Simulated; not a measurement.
## One crystal, many levels of theory: As (honeycomb bilayer)

Wanted: a ladder of band gaps for As (honeycomb bilayer), from density functionals to G0W0.

Method: density functionals, hybrids and G0W0, plane waves, PAW.

### 1. Set-up

The cell holds 4 atoms: 4 As. Its edges and angles: a = 3.614 Å, b = 3.614 Å, c = 34.100 Å, α = 90.0°, β = 90.0°, γ = 120.0°. Regions: layer 1 (As-hc), 2 atoms (2 As); layer 2 (As-hc), 2 atoms (2 As). Vacuum lies along c.

As a file:

```cif
data_structure
_symmetry_space_group_name_H-M 'P 1'
_symmetry_Int_Tables_number 1
_cell_length_a 3.6140
_cell_length_b 3.6140
_cell_length_c 34.1000
_cell_angle_alpha 90.000
_cell_angle_beta 90.000
_cell_angle_gamma 120.000
_cell_volume 385.71
loop_
_atom_site_label
_atom_site_type_symbol
_atom_site_fract_x
_atom_site_fract_y
_atom_site_fract_z
_atom_site_occupancy
As1 As 0.33333 0.66667 0.46054 1
As2 As 0.66667 0.33333 0.42017 1
As3 As 0.33333 0.66667 0.57983 1
As4 As 0.00000 0.00000 0.53931 1
```

The structure was relaxed with PBE-D3(BJ). At the settings of the band run the largest force is still 0.10 eV/Å. The runs that relaxed it are not among those shown. The Coulomb interaction is cut off across the vacuum.

The logs state that the PAW files were generated under PBE.

### 2. PBE on the 6×6×1 mesh

Levels along a band path and on the mesh show where this functional puts the band edges.

This step: DFT, PBE, plane waves, PAW; PAW set soft_1.

Input file input.yaml:

```yaml
crystal:
  lattice:
    - [3.6140216397, 0.0, 0.0]
    - [-1.8070108198, 3.1298345498, 0.0]
    - [0.0, 0.0, 34.1]
  atoms:
    - { symbol: As, position: [0.3333333333, 0.6666666667, 0.4605382357] }
    - { symbol: As, position: [0.6666666667, 0.3333333333, 0.4201710898] }
    - { symbol: As, position: [0.3333333333, 0.6666666667, 0.5798289102] }
    - { symbol: As, position: [0.0, 0.0, 0.5393127321] }
  periodic: [true, true, false]
kpoints:
  mp_grid: { grid: [6, 6, 1] }
  band_path:
    path:
      - [0, 0, 0]
      - [0.5, 0, 0]
      - [0.3333333333333, 0.3333333333333, 0]
      - [0, 0, 0]
    npoints: 10
hamiltonian:
  xc: pbe
  pseudopotentials: { kind: paw, paw: { folder: soft_1 } }
scf:
  occupations: { method: fermi_dirac, width: 0.02 }
  n_extra_bands: 5
output:
  eigenvalues: true
  forces: true
  stress: true
  write_density: true
  write_potential: true
  elf: true
  volumetric_format: npy
```

Command:

```
> dft run input.yaml --threads 4 --pin off --max-ram 17510MiB --backend cpu --events-out ev --progress --plain --runs-dir out
```

Numbers of over 12 decimals in the logs are rounded to 6 here.

The program printed:

```text
scf.n_extra_bands = 5 over 30 filled bands (N_el = 60.0): the run solves 35 bands
Engine: dft, aarch64-unknown-linux-gnu
Pseudopotentials: kind: paw
Pseudopotential: As, paw, valence charge 15, recommended cutoff 420 eV (normal), soft_1/As.paw
Functional definition: PBE
  parameter kappa = 0.804
  parameter beta = 0.066725
  exchange = pbe_x(kappa = kappa, mu = beta*pi^2/3)
  correlation = pbe_c(beta = beta)
Crystal: 4 atoms, lattice volume = 385.715 Å³
Basis set: ecut = 420 eV, 7433 PW (Γ), exchange–correlation on 50×50×480 points (8 copies of the dense FFT grid, shifted against one another)
Bands: 35, of which v1, the nominal top of the filled ones, is band 30 counted from 1 (29 counted from 0)
Symmetry: 6 space group operations
Space group: P3m1 (ITA 156), of the structure as read, at distance tolerance 7.3e-5 Å
k-points: 7 of 36 (time reversal used)
Non-local potential: As, projectors of the file, l = 0: 2, l = 1: 2, l = 2: 3, l = 3: 1
PAW form: soft (Blöchl's): semilocal exchange-correlation on the pseudo side does not see the compensation charge
PAW one-centre angular grid: As, 590 points (default); XC on 64 Gauss nodes
Initial density: superposition of atomic densities (neutral atoms: chi_scale 0, normalization atom)
Initial wavefunctions: pseudopotential atomic-orbital guess
Functional: x = pbe(κ = 0.804, μ = 0.219515), c = pbe(β = 0.066725)
iter 1 solved again at ethr=9.01e-4 eV; its pass at ethr=3.10e-3 eV (dr2=5.40e-1 eV) is discarded
SCF iter   1: F=—  HF=-19424.539531 eV  |F-HF|=—  |Δ(HF+E_count)|=         —  Δρ=1.32e-2  dr2=5.41e-1  ethr=9.01e-4  ⟨swp⟩=1.9  Hψ=1617  notcnv=0
preconditioner: auto → Resta (q_TF=auto, 2.001 Å⁻¹)  ε∞=2.0  [insulator: Δε(μ)=0.678 eV  Ē_g=8.659 eV  σ=0.020 eV  W_gap=1.00  n_scr=20 (ndim 8)  ℏωp=8.5 eV  f_vac=0.726  D(μ)=0.00/eV (n_scr^D=0)  ε∞_Penn≈2.0  vacuum switching on, ρ_ref=5.4e-3 e/Å³]
SCF iter   2: F=—  HF=-19424.488346 eV  |F-HF|=—  |Δ(HF+E_count)|=   5.12e-2  Δρ=7.12e-3  dr2=2.18e-1  ethr=9.01e-4  ⟨swp⟩=3.1  Hψ=446  notcnv=0
SCF iter   3: F=—  HF=-19424.580123 eV  |F-HF|=—  |Δ(HF+E_count)|=   9.18e-2  Δρ=4.72e-3  dr2=1.48e0  ethr=3.63e-4  ⟨swp⟩=4.1  Hψ=636  notcnv=0  defer=6  recentre
SCF iter   4: F=—  HF=-19424.472556 eV  |F-HF|=—  |Δ(HF+E_count)|=   1.08e-1  Δρ=1.18e-3  dr2=4.62e-2  ethr=3.63e-4  ⟨swp⟩=4.3  Hψ=642  notcnv=0  defer=5
SCF iter   5: F=—  HF=-19424.468007 eV  |F-HF|=—  |Δ(HF+E_count)|=   4.55e-3  Δρ=6.12e-4  dr2=1.32e-3  ethr=7.71e-5  ⟨swp⟩=4.1  Hψ=384  notcnv=0  defer=7
SCF iter   6: F=—  HF=-19424.468541 eV  |F-HF|=—  |Δ(HF+E_count)|=   5.33e-4  Δρ=2.01e-4  dr2=1.16e-4  ethr=2.20e-6  ⟨swp⟩=3.0  Hψ=363  notcnv=0  defer=5
SCF iter   7: F=—  HF=-19424.468649 eV  |F-HF|=—  |Δ(HF+E_count)|=   1.08e-4  Δρ=3.17e-5  dr2=4.19e-6  ethr=1.93e-7  ⟨swp⟩=2.9  Hψ=332  notcnv=0  defer=5
SCF iter   8: F=—  HF=-19424.468675 eV  |F-HF|=—  |Δ(HF+E_count)|=   2.60e-5  Δρ=1.26e-5  dr2=6.18e-7  ethr=6.99e-9  ⟨swp⟩=3.4  Hψ=502  notcnv=0  defer=5
SCF iter   9: F=-19424.468676 eV  HF=-19424.468676 eV  |F-HF|=1.10e-8  |Δ(HF+E_count)|=   8.25e-7  Δρ=3.55e-6  dr2=5.87e-8  ethr=1.67e-10  ⟨swp⟩=19.7  Hψ=2706  notcnv=0
SCF 1 converged in 9 iterations: F = -19424.468676 eV  dr2 = 5.87e-8
[...]
NSCF: frozen V_eff on 31 k-points
SCF converged after 9 iterations
Free energy (F): -19424.468676 eV
Harris-Foulkes:  -19424.468676 eV  (|F-HF|=1.10e-8)
Internal energy: -19424.468676 eV  (E = F + TS)
E sigma→0 (E₀):  -19424.468676 eV
Entropy (-TS):   -0.000000 eV (-0.000 meV/atom)
Fermi energy:    -4.424939 eV
--- Per-component energies (eV) ---
  E_band       = -1830.628735
  E_kinetic    = 385.801573
  E_local      = -181200.347736  (includes V_loc(G=0)·N_el)
  E_nonlocal   = -1571.865801
  E_hartree    = 90648.648787
  E_xc         = -279.926718
  E_vxc        = -292.471965  (∫ρ·V_xc dr)
  E_paw        = -8053.481980  (= ΣΔE_a)
  E_vpaw       = -449.025444  (= ΣTr[D̂ρ^β])
  E_aug_tail   = -0.000027  (compensation charges beyond the density's cutoff)
  E_ewald      = 80646.703226
  E_smearing   = -0.000000  (= −TS)
  E_closure    = 0.000000  (closes the sum)
  Σ components = -19424.468676   (vs F -19424.468676, Δ=0.00e0)
--- Forces (eV/Å), atoms counted from 1 ---
  atom   1  As     0.00000000    -0.00000000    -0.07300697
  atom   2  As     0.00000000     0.00000000    -0.10065212
  atom   3  As     0.00000000     0.00000000     0.09645967
  atom   4  As     0.00000000    -0.00000000     0.07720803
  max |Σ_I F_I| component: 8.62e-6 eV/Å
--- 2D stress c σ (N/m, compression-positive) ---
        1.697315       0.000000       0.000000
        0.000000       1.697315       0.000000
        0.000000       0.000000       0.000000
  P = ½ c Tr σ = 1.6973 N/m
--- Band table (eV; the first three rows and the last of 7) ---
  k-point 0: bands = [... 26 lower, -5.5659, -5.3576, -5.3576, -4.7914, -3.5975, -2.4815, -2.1148, -2.1148, ... 1 higher]
  k-point 1: bands = [... 26 lower, -6.3017, -6.2580, -5.9787, -4.7344, -3.1811, -2.8472, -1.5880 (-1.5880°), -1.2457, ... 1 higher]
  k-point 2: bands = [... 26 lower, -7.1475, -6.8304, -6.4708, -5.9411, -4.1157, -3.0225, -1.6310, -1.4101, ... 1 higher]
  k-point 6: bands = [... 26 lower, -8.1281, -7.5698, -7.3507, -6.7663, -3.6005, -3.2235, -1.4324, -0.5180, ... 1 higher]
  ° read free of the cell's end (the report's vacuum.weakly_bound_levels)
```

It took 7.6 s on 4 threads of Arm Neoverse V1, shared host; peak memory 0.78 GiB; 29 s of CPU time.

In the SCF lines HF is the Harris–Foulkes energy and dr2 the Hartree energy of the density residual, in eV; the loop may stop once dr2 is under the threshold and the program's other checks hold. Hψ counts applications of the Hamiltonian.

Numbers from this step:

```
filled bands                    : 30
gap                             : 0.3905 eV
valence top at                  : k = (0.067, 0.067, 0.000)
conduction bottom at            : k = (0.350, 0.000, 0.000)
least direct gap                : 1.194 eV
cell height                     : 34.10 Å
thickness between outer atoms   : 5.444 Å
ionisation potential (top face) : 4.434 eV
electron affinity (top face)    : 4.044 eV
```

Over mesh and path the gap is 0.390 eV, from k = (0.067, 0.067, 0.000) to k = (0.350, 0.000, 0.000). The least direct gap found is 1.194 eV, at k = Γ.

### 3. PBE+SOC on the 6×6×1 mesh

This run has two-component orbitals with spin-orbit coupling.

This step: DFT, PBE with spin-orbit coupling, plane waves, PAW; PAW set soft_1.

Input file input.yaml:

```yaml
crystal:
  lattice:
    - [3.6140216397, 0.0, 0.0]
    - [-1.8070108198, 3.1298345498, 0.0]
    - [0.0, 0.0, 34.1]
  atoms:
    - { symbol: As, position: [0.3333333333, 0.6666666667, 0.4605382357] }
    - { symbol: As, position: [0.6666666667, 0.3333333333, 0.4201710898] }
    - { symbol: As, position: [0.3333333333, 0.6666666667, 0.5798289102] }
    - { symbol: As, position: [0.0, 0.0, 0.5393127321] }
  periodic: [true, true, false]
kpoints:
  mp_grid: { grid: [6, 6, 1] }
  band_path:
    path:
      - [0.0, 0.0, 0.0]
      - [0.5, 0.0, 0.0]
      - [0.3333333333, 0.3333333333, 0.0]
      - [0.0666666667, 0.0666666667, 0.0]
      - [0.35, 0.0, 0.0]
    npoints: 1
hamiltonian:
  xc: pbe
  pseudopotentials: { kind: paw_fr, paw: { folder: soft_1 } }
scf:
  occupations: { method: fermi_dirac, width: 0.02 }
  n_extra_bands: 10
magnetization:
  noncollinear: true
  spin_orbit: true
output:
  eigenvalues: true
  forces: true
  stress: true
```

The program printed:

```text
[...]
non-collinear run that drives no moment, with spin-orbit: no starting moment large enough to seed its density (crystal.atoms[].spin), no starting occupations that ask for one, no magnetisation constraint and no magnetic field, so the semilocal B_xc is pinned to zero
Crystal: 4 atoms, lattice volume = 385.715 Å³
Basis set: ecut = 420 eV, 7433 PW (Γ), exchange–correlation on 50×50×480 points (8 copies of the dense FFT grid, shifted against one another)
Bands: 70, of which v1, the nominal top of the filled ones, is band 60 counted from 1 (59 counted from 0)
Symmetry: 6 space group operations + 6 with time reversal
[...]
k-points: 7 of 36 (time reversal used)
Projection manifold: j_resolved (fully-relativistic pseudo-atomic orbitals)
[...]
atom   1  As     0.00000000    -0.00000000    -0.07295389
  atom   2  As     0.00000000     0.00000000    -0.10051580
  atom   3  As     0.00000000     0.00000000     0.09609869
  atom   4  As     0.00000000    -0.00000000     0.07737857
  max |Σ_I F_I| component: 7.57e-6 eV/Å
--- 2D stress c σ (N/m, compression-positive) ---
        1.715639       0.000000       0.000000
        0.000000       1.715639       0.000000
        0.000000       0.000000       0.000000
  P = ½ c Tr σ = 1.7156 N/m
--- Band table (eV; the first three rows and the last of 7) ---
  k-point 0: bands = [... 56 lower, -5.2322, -5.2322, -4.7655, -4.7655, -3.6044, -3.6044, -2.5043, -2.5043, ... 6 higher]
  k-point 1: bands = [... 56 lower, -5.9782, -5.9772, -4.7346, -4.7244, -3.1865, -3.1860, -2.8523, -2.8490, ... 6 higher]
  k-point 2: bands = [... 56 lower, -6.4662, -6.4490, -5.9437, -5.9239, -4.1156, -4.1137, -3.0248, -3.0227, ... 6 higher]
  k-point 6: bands = [... 56 lower, -7.3881, -7.3122, -6.7681, -6.7644, -3.6044, -3.5974, -3.2335, -3.2115, ... 6 higher]
  ° read free of the cell's end (the report's vacuum.weakly_bound_levels)
[key lines of the parts left out:]
SCF converged after 10 iterations
Magnetization: |M| = 0.0000 μB,  M = (+0.0000, +0.0000, +0.0000) μB
Free energy (F): -19424.975477 eV
Fermi energy:    -4.421503 eV
```

The job ended after 31 s (4 threads; peak memory 2.1 GiB; 2 min of CPU time).

This step gave:

```yaml
gap: 0.3670 eV
valence_top_at: k = (0.067, 0.067, 0.000)
conduction_bottom_at: k = (0.350, 0.000, 0.000)
least_direct_gap: 1.161 eV
cell_height: 34.10 Å
thickness_between_outer_atoms: 5.444 Å
ionisation_potential_top_face: 4.410 eV
electron_affinity_top_face: 4.043 eV
```

Over mesh and listed points the gap is 0.367 eV, from k = (0.067, 0.067, 0.000) to k = (0.350, 0.000, 0.000). The least direct gap found is 1.161 eV, at k = Γ. PBE+SOC against PBE: 0.367 − 0.390 = −0.023 eV, with the same mesh, set of files (read in its fully relativistic form for the spin-orbit run) and cutoff, and both edges at the same k points. The spin-orbit run sees mesh and listed points alone, so its gap is an upper bound: the coupling can move an edge off these points, the more so as this crystal has no centre of inversion, and the change over the zone, its sign included where it is small, is not known.

### 4. HSE06 on the 6×6×1 mesh

HSE06 mixes in a quarter of exact exchange at short range.

This step: DFT, HSE06, plane waves, PAW; PAW set soft_1.

input.yaml, the sections that differ from step 3:

```yaml
hamiltonian:
  xc: hse06
  pseudopotentials: { kind: paw, paw: { folder: soft_1 } }
scf:
  occupations: { method: fixed }
  n_extra_bands: 5
output:
  eigenvalues: true
# crystal, kpoints: as in step 3
# magnetization: removed
```

The program printed:

```text
[...]
davidson cushion auto → on  (no smearing: the cushion is to keep the highest requested band from converging to the state above it; pin scf.eigensolver.cushion to override)
Crystal: 4 atoms, lattice volume = 385.715 Å³
Basis set: ecut = 420 eV, 7433 PW (Γ)
Bands: 35, of which v1, the nominal top of the filled ones, is band 30 counted from 1 (29 counted from 0)
Symmetry: 6 space group operations
[...]
k-points: 7 of 36 (time reversal used)
[...]
k-point 0: bands = [... 26 lower, -6.0412, -5.8116, -5.8116, -5.0407, -3.2924, -2.2145, -1.8239, -1.8239, ... 1 higher]
  k-point 1: bands = [... 26 lower, -6.8501, -6.7920, -6.4875, -5.0678, -2.9580, -2.6186, -1.2394, -0.8526, ... 1 higher]
  k-point 2: bands = [... 26 lower, -7.7780, -7.4324, -7.0072, -6.4210, -3.9780, -2.8284, -1.3418, -1.0452, ... 1 higher]
  k-point 6: bands = [... 26 lower, -8.8706, -8.2373, -8.0029, -7.3563, -3.4698, -3.0351, -1.0677, -0.1026, ... 1 higher]
  the weakly bound empty levels are not read free of the cell's end (exact_exchange)
[key lines of the parts left out:]
Free energy (F): -19428.918866 eV
Fermi energy:    -5.040715 eV
```

Run time: 2.2 min. Hardware: 4 threads; peak memory 5 GiB.

This step gave:

| Property | Result |
| --- | --- |
| gap | 0.8375 eV |
| valence top at | k = (0.067, 0.067, 0.000) |
| conduction bottom at | k = (0.350, 0.000, 0.000) |
| least direct gap | 1.748 eV |
| ionisation potential (top face) | 4.740 eV |
| electron affinity (top face) | 3.902 eV |
| exact-exchange fraction | 0.25 |

Over mesh and listed points the gap is 0.838 eV, from k = (0.067, 0.067, 0.000) to k = (0.350, 0.000, 0.000). The least direct gap found is 1.748 eV, at k = Γ. On the 6×6×1 mesh alone the same run gives 1.063 eV, so that mesh misses an edge of HSE06: 1.063 − 0.838 = +0.225 eV. HSE06 against PBE: 0.838 − 0.390 = +0.448 eV, with the same mesh, files and cutoff, and both edges at the same k points.

### 5. G0W0@PBE, 6×6×1 mesh, 568 empty bands, screening to 75 eV, PAW set soft_1 files

G0W0 replaces the xc potential by a self-energy built once from the orbitals of the start. Levels are corrected in the window of bands that the input names, at points of the mesh.

This step: G0W0 on PBE, plane waves, PAW; PAW set soft_1.

Input file input.yaml:

```yaml
crystal:
  lattice:
    - [3.6140216397, 0.0, 0.0]
    - [-1.8070108198, 3.1298345498, 0.0]
    - [0.0, 0.0, 34.1]
  atoms:
    - { symbol: As, position: [0.3333333333, 0.6666666667, 0.4605382357] }
    - { symbol: As, position: [0.6666666667, 0.3333333333, 0.4201710898] }
    - { symbol: As, position: [0.3333333333, 0.6666666667, 0.5798289102] }
    - { symbol: As, position: [0.0, 0.0, 0.5393127321] }
  periodic: [true, true, false]
kpoints:
  mp_grid: { grid: [6, 6, 1] }
hamiltonian:
  xc: pbe
  pseudopotentials: { kind: paw, paw: { folder: soft_1 } }
scf:
  occupations: { method: fixed }
  convergence: { dr2_threshold: 1.0e-10 }
gw:
  n_empty_bands: 568
  ecut_chi: 75.0
  qp_bands: [v2, c2]
  qp_kpoints: band_edges
  screening: { model: contour_deformation }
```

The program printed:

```text
[...]
Crystal: 4 atoms, lattice volume = 385.715 Å³
Basis set: ecut = 420 eV, 7433 PW (Γ)
Bands: 36, of which v1, the nominal top of the filled ones, is band 30 counted from 1 (29 counted from 0)
Symmetry: 6 space group operations
[...]
k-points: 7 of 36 (time reversal used)
[...]
1    32     -2.8471    -9.1753    -3.4417   -12.9354  0.7359    -2.5253    -2.5288  root
[...]
6    29     -7.3507   -15.6160     2.0201   -13.1415  0.6878    -7.8130    -7.8051  root
     6    30     -6.7661   -15.8219     1.6953   -13.7062  0.7078    -7.1937    -7.1865  root
     6    31     -3.6002    -7.8323    -3.2814   -11.3033  0.7357    -3.4117    -3.4107  root
     6    32     -3.2234    -8.1447    -3.3963   -11.7877  0.7369    -2.9755    -2.9768  root
[key lines of the parts left out:]
SCF converged after 14 iterations
Free energy (F): -19424.468667 eV
Fermi energy:    -4.734267 eV
```

Wall time 12 min (4 threads); peak memory 7 GiB.

This step gave:

* bands summed: 598
* plane waves in the screening matrix: 607
* G0W0 gap over the corrected points: 1.199 eV
* k of the valence top: 0, 0.1667, 0
* k of the conduction bottom: 0, 0.3333, 0
* starting gap on the mesh: 0.6188 eV
* Z at the valence top: 0.7314
* Z at the conduction bottom: 0.7452
* least direct G0W0 gap over the corrected points: 1.955 eV

Over 5 of 7 irreducible mesh points the G0W0 gap is 1.199 eV, from k = (0.000, 0.167, 0.000) to k = (0.000, 0.333, 0.000). The PBE gap of this run on the mesh is 0.619 eV. The two states that bound the G0W0 gap lie that far apart at the start, so the correction of the gap is 1.199 − 0.619 = +0.580 eV.

(Part 1 of 2 ends here.)

[Paths, hosts, dates, memory and timing lines, banners, echoed tables and standing remarks are left out of the program output.]

[Logs are printed without paths, hosts, clocks, repeated set-up lines and the standing remarks that a program may print on its own settings, such as how far it seeks lower states.]

[Runs of the session that timed out or met a known fault of the program may be left out.]

[Cells called generated may have been cut or substituted from an entry of the Crystallography Open Database or the Materials Project.]

[Hosts, paths, dates, database ids (printed as entryN), source tags and the programs' standing remarks are cut or masked in the printed files.]
